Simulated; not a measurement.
# How fast states decay through Y2IO2F

Wanted: the relaxed cell of Y2IO2F, its band edges and its decay constants. It is built by putting I for part of the F in the YOF structure of space group P4/nmm, with the volume rescaled by atomic radii. The parent structure comes from the Materials Project.

Main program and level: unnamed code; PBEsol DFT, plane waves, PAW files, in the first sound run; inputs show where later runs differ.

The structure was built from a prototype and need not be the compound's stable phase.

### 1. The starting structure

It takes space group P-4m2 (No. 115, tetragonal). The conventional cell has a = 4.079 Å, b = 4.079 Å, c = 5.797 Å, α = 90.00°, β = 90.00°, γ = 90.00°. Y has 4 O at 2.38 Å and 2 F at 2.64 Å and 2 I at 2.64 Å nearest. Nearest to O lie 4 Y at 2.38 Å. O has 4 Y at 2.38 Å nearest. Nearest to F lie 4 Y at 2.64 Å. Nearest to I lie 4 Y at 2.64 Å. It derives from YOF. I for part of the F in the YOF structure of space group P4/nmm. Farther neighbours and most contacts between anions are not listed.

### 2. Relaxing the new crystal

The substituted atoms don't fit the parent's cell, so cell and atoms relax together. A small smearing keeps the run stable in case the gap closes on the way.

input.yaml reads:

```yaml
crystal:
  lattice:
    - [4.0785916361, 0.0, 0.0]
    - [0.0, 4.0785916361, 0.0]
    - [0.0, 0.0, 5.7967478887]
  atoms:
    - { symbol: "Y", position: [0.5, 0.0, 0.71147552] }
    - { symbol: "Y", position: [0.0, 0.5, 0.28852448] }
    - { symbol: O, position: [0.0, 0.0, 0.5] }
    - { symbol: O, position: [0.5, 0.5, 0.5] }
    - { symbol: F, position: [0.5, 0.5, 0.0] }
    - { symbol: I, position: [0.0, 0.0, 0.0] }
kpoints:
  mp_grid: { grid: [6, 6, 4] }
scf:
  occupations: { method: gaussian, width: 0.03 }
hamiltonian:
  xc: pbesol
output:
  forces: true
  stress: true
relax:
  f_tol: 0.02
  max_steps: 60
  cell: {}
```

The run is started by

```console
$ dft run input.yaml --threads 2 --pin off --max-ram 4096MiB --backend cpu --events-out ev --progress --plain --runs-dir out
```

Numbers of over 12 decimals in the logs are rounded to 6 here.

Output:

```text
Engine: dft, aarch64-unknown-linux-gnu
Pseudopotentials: kind: paw
Pseudopotential: Y, paw, valence charge 11, recommended cutoff 420 eV (normal), Y.paw
Pseudopotential: O, paw, valence charge 6, recommended cutoff 420 eV (normal), O.paw
Pseudopotential: F, paw, valence charge 7, recommended cutoff 420 eV (normal), F.paw
Pseudopotential: I, paw, valence charge 17, recommended cutoff 420 eV (normal), I.paw
Functional definition: PBEsol
  exchange = pbesol_x
  correlation = pbesol_c
Crystal: 6 atoms, lattice volume = 96.428 Å³
Basis set: ecut = 420 eV, 1891 PW (Γ), exchange–correlation on 60×60×80 points (8 copies of the dense FFT grid, shifted against one another)
Bands: 35, of which v1, the nominal top of the filled ones, is band 29 counted from 1 (28 counted from 0)
Symmetry: 8 space group operations
Space group: P-4m2 (ITA 115), of the structure as read, at distance tolerance 4.6e-5 Å
k-points: 30 of 144 (time reversal used)
Non-local potential: Y, projectors of the file, l = 0: 3, l = 1: 2, l = 2: 2, l = 3: 1
Non-local potential: O, projectors of the file, l = 0: 2, l = 1: 2, l = 2: 1
Non-local potential: F, projectors of the file, l = 0: 2, l = 1: 2, l = 2: 1
Non-local potential: I, projectors of the file, l = 0: 2, l = 1: 2, l = 2: 2, l = 3: 2
PAW form: soft (Blöchl's): semilocal exchange-correlation on the pseudo side does not see the compensation charge
PAW frozen core: Y, regenerated for the run's functional, and the local potential with it (the file was generated under x = pbe(κ = 0.804, μ = 0.219515), c = pbe(β = 0.066725))
PAW frozen core: O, regenerated for the run's functional, and the local potential with it (the file was generated under x = pbe(κ = 0.804, μ = 0.219515), c = pbe(β = 0.066725))
PAW frozen core: F, regenerated for the run's functional, and the local potential with it (the file was generated under x = pbe(κ = 0.804, μ = 0.219515), c = pbe(β = 0.066725))
PAW frozen core: I, regenerated for the run's functional, and the local potential with it (the file was generated under x = pbe(κ = 0.804, μ = 0.219515), c = pbe(β = 0.066725))
PAW one-centre angular grid: Y, 590 points (default); XC on 64 Gauss nodes
PAW one-centre angular grid: O, 110 points (default); XC on 64 Gauss nodes
PAW one-centre angular grid: F, 110 points (default); XC on 64 Gauss nodes
PAW one-centre angular grid: I, 590 points (default); XC on 64 Gauss nodes
Initial density: superposition of atomic densities (neutral atoms: chi_scale 0, normalization atom), corrected by the library's trained network
Initial wavefunctions: pseudopotential atomic-orbital guess
Functional: x = pbesol(κ = 0.804, μ = 0.123457), c = pbesol(β = 0.046)
SCF iter   1: F=—  HF=-16951.679940 eV  |F-HF|=—  |Δ(HF+E_count)|=         —  Δρ=1.60e-2  dr2=2.33e-1  ethr=1.77e-3  ⟨swp⟩=7.0  Hψ=4941  notcnv=0
preconditioner: auto → Resta (q_TF=auto, 2.507 Å⁻¹)  ε∞=3.9  [insulator: Δε(μ)=2.471 eV  Ē_g=14.833 eV  σ=0.030 eV  W_gap=1.00  n_scr=28 (ndim 8)  ℏωp=25.1 eV  f_vac=0.040  D(μ)=0.00/eV (n_scr^D=0)  ε∞_Penn≈3.9]
SCF iter   2: F=—  HF=-16951.632766 eV  |F-HF|=—  |Δ(HF+E_count)|=   4.72e-2  Δρ=6.18e-3  dr2=2.56e-2  ethr=4.02e-4  ⟨swp⟩=2.4  Hψ=1917  notcnv=0  defer=31
SCF iter   3: F=—  HF=-16951.626985 eV  |F-HF|=—  |Δ(HF+E_count)|=   5.78e-3  Δρ=1.50e-3  dr2=2.60e-3  ethr=4.41e-5  ⟨swp⟩=2.1  Hψ=1685  notcnv=0  defer=32
SCF iter   4: F=—  HF=-16951.626618 eV  |F-HF|=—  |Δ(HF+E_count)|=   3.67e-4  Δρ=8.47e-4  dr2=5.40e-4  ethr=4.48e-6  ⟨swp⟩=2.0  Hψ=1632  notcnv=0  defer=32
SCF iter   5: F=—  HF=-16951.626539 eV  |F-HF|=—  |Δ(HF+E_count)|=   7.93e-5  Δρ=2.05e-4  dr2=4.46e-5  ethr=9.32e-7  ⟨swp⟩=2.0  Hψ=1678  notcnv=0  defer=32
SCF iter   6: F=—  HF=-16951.626496 eV  |F-HF|=—  |Δ(HF+E_count)|=   4.23e-5  Δρ=1.64e-4  dr2=2.34e-5  ethr=7.70e-8  ⟨swp⟩=2.0  Hψ=1518  notcnv=0  defer=32
SCF iter   7: F=—  HF=-16951.626494 eV  |F-HF|=—  |Δ(HF+E_count)|=   2.78e-6  Δρ=4.60e-5  dr2=1.52e-6  ethr=4.04e-8  ⟨swp⟩=2.0  Hψ=1468  notcnv=0  defer=32
SCF iter   8: F=—  HF=-16951.626494 eV  |F-HF|=—  |Δ(HF+E_count)|=   3.64e-7  Δρ=1.20e-5  dr2=1.38e-7  ethr=2.62e-9  ⟨swp⟩=2.0  Hψ=1682  notcnv=0  defer=32
SCF iter   9: F=-16951.626494 eV  HF=-16951.626494 eV  |F-HF|=1.27e-8  |Δ(HF+E_count)|=   1.21e-7  Δρ=3.14e-6  dr2=1.11e-8  ethr=1.72e-10  ⟨swp⟩=4.0  Hψ=3567  notcnv=0
SCF 1 converged in 9 iterations: F = -16951.626494 eV  dr2 = 1.11e-8
  greatest PAW one-centre occupation: 1.000 electrons in one spin orbital (limit 2), on the I atom at site 5 (counted from 0), in its partial waves of l = 2
relax step   1: F+E_penalty+E_count = -16951.62649406 eV  Δ(F+E_penalty+E_count) = +0.000e0 eV  max|allowed force component| = 7.110e0 eV/Å  Δτ_max = 0.0000 Å  P = +13.690 GPa  Ω = 96.428 Å³  (9 SCF iters, dr2 threshold 1.00e-7 eV, accepted)
Crystal: 6 atoms, lattice volume = 100.187 Å³
Basis set: ecut = 420 eV, 1931 PW (Γ), exchange–correlation on 60×60×80 points (8 copies of the dense FFT grid, shifted against one another)
Initial density: handed on by an earlier stage of this run
Initial wavefunctions: those handed on with the density
iter 1 solved again at ethr=6.08e-4 eV; its pass at ethr=3.10e-3 eV (dr2=3.53e-1 eV) is discarded
SCF iter   1: F=—  HF=-16953.859282 eV  |F-HF|=—  |Δ(HF+E_count)|=         —  Δρ=1.94e-2  dr2=3.52e-1  ethr=6.08e-4  ⟨swp⟩=1.3  Hψ=5947  notcnv=0
preconditioner: auto → Resta (q_TF=auto, 2.491 Å⁻¹)  ε∞=3.6  [insulator: Δε(μ)=3.428 eV  Ē_g=15.119 eV  σ=0.030 eV  W_gap=1.00  n_scr=28 (ndim 8)  ℏωp=24.6 eV  f_vac=0.041  D(μ)=0.00/eV (n_scr^D=0)  ε∞_Penn≈3.6]
SCF iter   2: F=—  HF=-16953.778997 eV  |F-HF|=—  |Δ(HF+E_count)|=   8.03e-2  Δρ=9.49e-3  dr2=5.82e-2  ethr=6.07e-4  ⟨swp⟩=2.7  Hψ=1662  notcnv=0
SCF iter   3: F=—  HF=-16953.767923 eV  |F-HF|=—  |Δ(HF+E_count)|=   1.11e-2  Δρ=4.23e-3  dr2=1.56e-2  ethr=1.00e-4  ⟨swp⟩=2.9  Hψ=1737  notcnv=0  defer=17
SCF iter   4: F=—  HF=-16953.766008 eV  |F-HF|=—  |Δ(HF+E_count)|=   1.91e-3  Δρ=9.69e-4  dr2=1.10e-3  ethr=2.70e-5  ⟨swp⟩=2.0  Hψ=1690  notcnv=0  defer=17
SCF iter   5: F=—  HF=-16953.766219 eV  |F-HF|=—  |Δ(HF+E_count)|=   2.11e-4  Δρ=8.50e-4  dr2=5.10e-4  ethr=1.89e-6  ⟨swp⟩=2.0  Hψ=1570  notcnv=0  defer=17
SCF iter   6: F=—  HF=-16953.766072 eV  |F-HF|=—  |Δ(HF+E_count)|=   1.47e-4  Δρ=1.72e-4  dr2=2.30e-5  ethr=8.79e-7  ⟨swp⟩=2.0  Hψ=1635  notcnv=0  defer=17
SCF iter   7: F=—  HF=-16953.766081 eV  |F-HF|=—  |Δ(HF+E_count)|=   9.45e-6  Δρ=6.50e-5  dr2=3.77e-6  ethr=3.96e-8  ⟨swp⟩=2.0  Hψ=1586  notcnv=0  defer=17
[...]
Basis set: ecut = 420 eV, 2013 PW (Γ), exchange–correlation on 60×60×80 points (8 copies of the dense FFT grid, shifted against one another)
iter 1 solved again at ethr=2.01e-4 eV; its pass at ethr=3.10e-3 eV (dr2=1.17e-1 eV) is discarded
SCF iter   1: F=—  HF=-16954.316724 eV  |F-HF|=—  |Δ(HF+E_count)|=         —  Δρ=1.10e-2  dr2=1.18e-1  ethr=2.01e-4  ⟨swp⟩=1.9  Hψ=6463  notcnv=0
preconditioner: auto → Resta (q_TF=auto, 2.478 Å⁻¹)  ε∞=3.6  [insulator: Δε(μ)=2.983 eV  Ē_g=15.071 eV  σ=0.030 eV  W_gap=1.00  n_scr=28 (ndim 8)  ℏωp=24.2 eV  f_vac=0.043  D(μ)=0.00/eV (n_scr^D=0)  ε∞_Penn≈3.6]
SCF iter   2: F=—  HF=-16954.290859 eV  |F-HF|=—  |Δ(HF+E_count)|=   2.59e-2  Δρ=5.72e-3  dr2=2.19e-2  ethr=2.01e-4  ⟨swp⟩=2.2  Hψ=1721  notcnv=0
SCF iter   3: F=—  HF=-16954.286848 eV  |F-HF|=—  |Δ(HF+E_count)|=   4.01e-3  Δρ=2.52e-3  dr2=6.75e-3  ethr=3.78e-5  ⟨swp⟩=2.0  Hψ=1760  notcnv=0  defer=9
SCF iter   4: F=—  HF=-16954.285773 eV  |F-HF|=—  |Δ(HF+E_count)|=   1.08e-3  Δρ=4.72e-4  dr2=3.29e-4  ethr=1.16e-5  ⟨swp⟩=2.0  Hψ=1532  notcnv=0  defer=9
SCF iter   5: F=—  HF=-16954.285974 eV  |F-HF|=—  |Δ(HF+E_count)|=   2.01e-4  Δρ=3.99e-4  dr2=1.33e-4  ethr=5.67e-7  ⟨swp⟩=2.0  Hψ=1682  notcnv=0  defer=9
SCF iter   6: F=—  HF=-16954.285951 eV  |F-HF|=—  |Δ(HF+E_count)|=   2.31e-5  Δρ=1.05e-4  dr2=8.34e-6  ethr=2.29e-7  ⟨swp⟩=2.0  Hψ=1503  notcnv=0  defer=9
SCF iter   7: F=-16954.285953 eV  HF=-16954.285953 eV  |F-HF|=2.04e-7  |Δ(HF+E_count)|=   2.31e-6  Δρ=1.92e-5  dr2=3.41e-7  ethr=1.03e-9  ⟨swp⟩=3.5  Hψ=4303  notcnv=0
SCF 3 converged in 7 iterations: F = -16954.285953 eV  dr2 = 3.41e-7
relax step   3: F+E_penalty+E_count = -16954.28595335 eV  Δ(F+E_penalty+E_count) = -5.199e-1 eV  max|allowed force component| = 1.666e-1 eV/Å  Δτ_max = 0.1009 Å  P = +3.206 GPa  Ω = 103.322 Å³  energy of the carried Pulay correction = -1.674e-2 eV  (7 SCF iters, dr2 threshold 6.00e-7 eV, accepted)
[...]
relax step   4: F+E_penalty+E_count = -16954.31247025 eV  Δ(F+E_penalty+E_count) = -2.652e-2 eV  max|allowed force component| = 1.129e-1 eV/Å  Δτ_max = 0.0069 Å  P = -0.288 GPa  Ω = 106.455 Å³  energy of the carried Pulay correction = -2.398e-2 eV  (7 SCF iters, dr2 threshold 6.00e-7 eV, accepted)
[...]
relax step   5: F+E_penalty+E_count = -16954.31373291 eV  Δ(F+E_penalty+E_count) = -1.263e-3 eV  max|allowed force component| = 1.029e-2 eV/Å  Δτ_max = 0.0053 Å  P = +0.020 GPa  Ω = 106.262 Å³  energy of the carried Pulay correction = -2.354e-2 eV  (5 SCF iters, dr2 threshold 6.00e-7 eV, accepted)
[...]
relax step   6: F+E_penalty+E_count = -16954.36955777 eV  Δ(F+E_penalty+E_count) = -5.582e-2 eV  max|allowed force component| = 9.390e-3 eV/Å  Δτ_max = 0.0000 Å  P = +0.793 GPa  Ω = 106.262 Å³  stress off target by 1.40e0 GPa  SCF on the basis re-selected at this cell (its energy is not comparable with the rows above)  (8 SCF iters)
[...]
relax step   7: F+E_penalty+E_count = -16954.37131812 eV  Δ(F+E_penalty+E_count) = -1.760e-3 eV  max|allowed force component| = 4.306e-3 eV/Å  Δτ_max = 0.0000 Å  P = +0.103 GPa  Ω = 107.007 Å³  energy of the carried Pulay correction = -1.761e-3 eV  (6 SCF iters, dr2 threshold 6.00e-7 eV, accepted)
[...]
relax step   8: F+E_penalty+E_count = -16954.37116491 eV  Δ(F+E_penalty+E_count) = +1.532e-4 eV  max|allowed force component| = 6.185e-3 eV/Å  Δτ_max = 0.0007 Å  P = -0.003 GPa  Ω = 107.124 Å³  energy of the carried Pulay correction = -2.048e-3 eV  (5 SCF iters, dr2 threshold 1.64e-7 eV, accepted)
iter 1 solved again at ethr=7.95e-8 eV; its pass at ethr=3.10e-3 eV (dr2=4.61e-5 eV) is discarded
SCF iter   1: F=—  HF=-16954.372711 eV  |F-HF|=—  |Δ(HF+E_count)|=         —  Δρ=2.51e-4  dr2=2.02e-6  ethr=7.95e-8  ⟨swp⟩=3.4  Hψ=7797  notcnv=0
preconditioner: auto → Resta (q_TF=auto, 2.463 Å⁻¹)  ε∞=3.6  [insulator: Δε(μ)=2.673 eV  Ē_g=14.853 eV  σ=0.030 eV  W_gap=1.00  n_scr=28 (ndim 8)  ℏωp=23.8 eV  f_vac=0.046  D(μ)=0.00/eV (n_scr^D=0)  ε∞_Penn≈3.6]
SCF iter   2: F=—  HF=-16954.373076 eV  |F-HF|=—  |Δ(HF+E_count)|=   3.65e-4  Δρ=1.27e-4  dr2=6.37e-7  ethr=3.48e-9  ⟨swp⟩=2.0  Hψ=1483  notcnv=0
SCF iter   3: F=—  HF=-16954.373199 eV  |F-HF|=—  |Δ(HF+E_count)|=   1.23e-4  Δρ=3.44e-5  dr2=1.80e-7  ethr=1.10e-9  ⟨swp⟩=2.0  Hψ=1528  notcnv=0
SCF iter   4: F=—  HF=-16954.373206 eV  |F-HF|=—  |Δ(HF+E_count)|=   7.56e-6  Δρ=1.38e-6  dr2=2.17e-9  ethr=3.11e-10  ⟨swp⟩=2.0  Hψ=1528  notcnv=0
SCF iter   5: F=—  HF=-16954.373206 eV  |F-HF|=—  |Δ(HF+E_count)|=   2.05e-9  Δρ=6.71e-7  dr2=6.42e-10  ethr=3.74e-12  ⟨swp⟩=2.0  Hψ=1584  notcnv=0
SCF iter   6: F=—  HF=-16954.373206 eV  |F-HF|=—  |Δ(HF+E_count)|=  3.53e-10  Δρ=3.89e-7  dr2=2.09e-10  ethr=1.11e-12  ⟨swp⟩=2.0  Hψ=1413  notcnv=0
SCF iter   7: F=-16954.373206 eV  HF=-16954.373206 eV  |F-HF|=1.09e-11  |Δ(HF+E_count)|=  8.00e-11  Δρ=1.74e-7  dr2=3.74e-11  ethr=1.00e-12  ⟨swp⟩=3.0  Hψ=4024  notcnv=0
SCF 9 converged in 7 iterations: F = -16954.373206 eV  dr2 = 3.74e-11
relax step   9: F+E_penalty+E_count = -16954.37320643 eV  Δ(F+E_penalty+E_count) = -2.042e-3 eV  max|allowed force component| = 6.252e-3 eV/Å  Δτ_max = 0.0000 Å  P = +0.005 GPa  Ω = 107.124 Å³  stress off target by 2.36e-2 GPa  SCF on the basis re-selected at this cell (its energy is not comparable with the rows above)  (7 SCF iters)
basis re-selected at this cell: Δ(F+E_penalty+E_count) = -2.042e-3 eV, ΔP = +0.008 GPa vs the last step (what re-selecting the basis moved, of the pressure what is left beyond the Pulay correction that the steps carried, after the strain that the cell walked since its last selection, with what the two solves' SCF thresholds leave and, on support functions, any second-order correction that the steps lacked; it is no m [...]
SCF converged after 7 iterations
Free energy (F): -16954.373206 eV
Harris-Foulkes:  -16954.373206 eV  (|F-HF|=1.09e-11)
Internal energy: -16954.373206 eV  (E = F + TS)
E sigma→0 (E₀):  -16954.373206 eV
Fermi energy:    10.422557 eV
--- Per-component energies (eV) ---
  E_band       = -544.578895
  E_kinetic    = 1357.846504
  E_local      = -4052.045913  (includes V_loc(G=0)·N_el)
  E_nonlocal   = 184.001453
  E_hartree    = 1724.011338
  E_xc         = -699.335564
  E_vxc        = -819.003070  (∫ρ·V_xc dr)
  E_paw        = -10781.531617  (= ΣΔE_a)
  E_vpaw       = -663.407566  (= ΣTr[D̂ρ^β])
  E_aug_tail   = 0.006789  (compensation charges beyond the density's cutoff)
  E_ewald      = -4688.148901
  E_core_change = 0.822706  (= ΣΔE_core)
  E_smearing   = -0.000000  (= −TS)
  E_closure    = 0.000000  (closes the sum)
  Σ components = -16954.373206   (vs F -16954.373206, Δ=0.00e0)
--- Forces (eV/Å), atoms counted from 1 ---
  atom   1  Y      0.00000000    -0.00000000    -0.00625178
  atom   2  Y      0.00000000    -0.00000000     0.00625178
  atom   3  O      0.00000000    -0.00000000    -0.00000000
  atom   4  O     -0.00000000     0.00000000     0.00000000
  atom   5  F     -0.00000000     0.00000000     0.00000000
  atom   6  I      0.00000000    -0.00000000    -0.00000000
  max |Σ_I F_I| component: 3.47e-17 eV/Å
--- Stress (GPa, compression-positive) ---
       -0.004452      -0.000000      -0.000000
       -0.000000      -0.004452       0.000000
       -0.000000       0.000000       0.023566
  P = ⅓ Tr σ = 0.0049 GPa (0.049 kbar)
--- Relaxed structure (7 steps of the walk, 7 accepted, 2 SCFs on fresh bases) ---
  F+E_penalty+E_count = -16954.37320643 eV   max|allowed force component| = 6.252e-3 eV/Å   (the final SCF, on the basis selected at the relaxed cell)
  cell:  # Å, volume = 107.1239 Å³
    - [4.110331, 0, -7.978646772909954e-18]
    - [0, 4.110331, 0]
    - [-1.1339748609834805e-17, 0, 6.340634]
  atoms:
    - { symbol: Y, position: [0.5, 0, 0.658110] }
    - { symbol: Y, position: [-2.105174536645489e-18, 0.5, 0.341890] }
    - { symbol: O, position: [0, 0, 0.5] }
    - { symbol: O, position: [0.5, 0.5, 0.5] }
    - { symbol: F, position: [0.5, 0.5, 0] }
    - { symbol: I, position: [0, 0, 0] }
```

The job ended after 44 s (2 threads of Arm Neoverse V2, shared host; peak memory 0.41 GiB; 86 s of CPU time).

The steps of the relaxation:

```
step  energy less that of the first step (eV)  largest force component (eV/Å)  pressure (GPa)  volume (Å³)
   1                                   0.0000                          7.1104           13.69        96.43
   2                                  -2.1396                          2.5026            6.23       100.19
   3                                  -2.6595                          0.1666            3.21       103.32
   4                                  -2.6860                          0.1129           -0.29       106.45
   5                                  -2.6872                          0.0103            0.02       106.26
  6*                                  -2.7431                          0.0094            0.79       106.26
   7                                  -2.7448                          0.0043            0.10       107.01
   8                                  -2.7447                          0.0062            0.00       107.12
  9*                                  -2.7467                          0.0063            0.00       107.12
```

Relaxation steps marked * repeat the geometry before them on a plane-wave basis chosen anew for their cell, so energy and pressure can jump there.

The run keeps the 8 symmetry operations that it works with, so distortions that break them were not tested.

```
conventional cell, symmetrised  before  after   change
                         a (Å)   4.079  4.110   +0.8 %
                         b (Å)   4.079  4.110   +0.8 %
                         c (Å)   5.797  6.341   +9.4 %
              volume (Å³/atom)   16.07  17.85  +11.1 %
```

The atoms that moved most (Å, as changes of fractional coordinates times the final cell):

```
atom     dx     dy      dz  length
  Y2  0.000  0.000   0.338   0.338
  Y1  0.000  0.000  -0.338   0.338
```

The relaxed structure:

```
Y O F I
1.0
     4.11033    0.00000    0.00000
     0.00000    4.11033    0.00000
     0.00000    0.00000    6.34063
Y O F I
2 2 1 1
Direct
  0.50000 0.00000 0.65811
  0.00000 0.50000 0.34189
  0.00000 0.00000 0.50000
  0.50000 0.50000 0.50000
  0.50000 0.50000 0.00000
  0.00000 0.00000 0.00000
```

Numbers from this step:

* free energy: -16954.3732 eV
* Fermi energy: 10.42 eV
* pressure: 0.004888 GPa

The largest force component on a free atom ends at 0.0063 eV/Å.

### 3. Band edges

The energy window and the wavevectors of the next steps follow from the band edges, so these are searched first, off the mesh as well.

input.yaml reads:

```yaml
crystal:
  lattice:
    - [4.110330666, 0.0, 0.0]
    - [0.0, 4.110330666, 0.0]
    - [0.0, 0.0, 6.3406338347]
  atoms:
    - { symbol: "Y", position: [0.5, 0.0, 0.6581096392] }
    - { symbol: "Y", position: [0.0, 0.5, 0.3418903608] }
    - { symbol: O, position: [0.0, 0.0, 0.5] }
    - { symbol: O, position: [0.5, 0.5, 0.5] }
    - { symbol: F, position: [0.5, 0.5, 0.0] }
    - { symbol: I, position: [0.0, 0.0, 0.0] }
kpoints:
  mp_grid: { grid: [6, 6, 4] }
  band_path: { path: [VBM, CBM], npoints: 30 }
scf:
  occupations: { method: fixed }
hamiltonian:
  xc: pbesol
output:
  eigenvalues: true
  write_potential: true
  write_density: true
  volumetric_format: npy
```

Output:

```text
[...]
Crystal: 6 atoms, lattice volume = 107.124 Å³
Basis set: ecut = 420 eV, 2133 PW (Γ)
Bands: 35, of which v1, the nominal top of the filled ones, is band 29 counted from 1 (28 counted from 0)
Symmetry: 8 space group operations
[...]
k-points: 30 of 144 (time reversal used)
[...]
SCF iter   1: F=—  HF=-16954.418149 eV  |F-HF|=—  |Δ(HF+E_count)|=         —  Δρ=1.39e-2  dr2=1.97e-1  ethr=1.77e-3  ⟨swp⟩=5.3  Hψ=4061  notcnv=0  defer=114
[...]
SCF iter   9: F=-16954.373219 eV  HF=-16954.373219 eV  |F-HF|=7.13e-9  |Δ(HF+E_count)|=   4.94e-8  Δρ=3.99e-6  dr2=1.76e-8  ethr=1.72e-10  ⟨swp⟩=9.8  Hψ=3601  notcnv=0
SCF 1 converged in 9 iterations: F = -16954.373219 eV  dr2 = 1.76e-8
[...]
NSCF: frozen V_eff on 40 k-points
[...]
SCF converged after 9 iterations
Free energy (F): -16954.373219 eV
[...]
Internal energy: -16954.373219 eV  (E = F + TS)
E sigma→0 (E₀):  -16954.373219 eV
Fermi energy:    9.086584 eV
[...]
--- Band table (eV; the first three rows and the last of 30) ---
  k-point 0: bands = [... 25 lower, 6.6138, 8.1608, 9.0094, 9.0094, 12.2088, 12.5239, 12.6256, 13.1483, ... 2 higher]
  k-point 1: bands = [... 25 lower, 6.7072, 7.5960, 9.0477, 9.0477, 12.2323, 12.6156, 13.1585, 13.4264, ... 2 higher]
  k-point 2: bands = [... 25 lower, 6.7817, 7.0655, 9.0866, 9.0866, 12.2568, 12.7819, 13.3585, 14.0353, ... 2 higher]
  k-point 29: bands = [... 25 lower, 6.4936, 6.5215, 9.0556, 9.0556, 11.7586, 11.7586, 12.8024, 13.6389, ... 2 higher]
```

Wall time 28 s (2 threads); peak memory 0.38 GiB; 55 s of CPU time.

This step gave:

| Quantity | Value |
| --- | --- |
| Fermi energy | 9.087 eV |
| gap on the k-mesh | 2.672 eV |
| gap on path | 2.672 eV, by band count; negative where bands overlap |
| direct gap on path | 2.703 eV |
| edge places on path | 0, 1.081 1/A along the path |

The electronic bands at the labelled points (eV, zero at the Fermi level (highest filled level under fixed occupations); v1 is the highest filled band, c1 the lowest empty one):

```
  point     v4     v3     v2     v1    c1    c2    c3    c4
    VBM  -2.30  -2.02   0.00   0.00  3.17  3.70  4.27  4.95
halfway  -2.27  -2.19  -1.74  -0.13  3.03  3.39  4.65  4.83
    CBM  -2.59  -2.57  -0.03  -0.03  2.67  2.67  3.72  4.55
```

The searched edges give 2.67 eV, as on the mesh.

[end of part 1 of 3]

[Logs are printed without paths, hosts, clocks, repeated set-up lines and the standing remarks that a program may print on its own settings, such as how far it seeks lower states.]

[Hosts, paths, dates, database ids (printed as entryN), source tags and the programs' standing remarks are cut or masked in the printed files.]
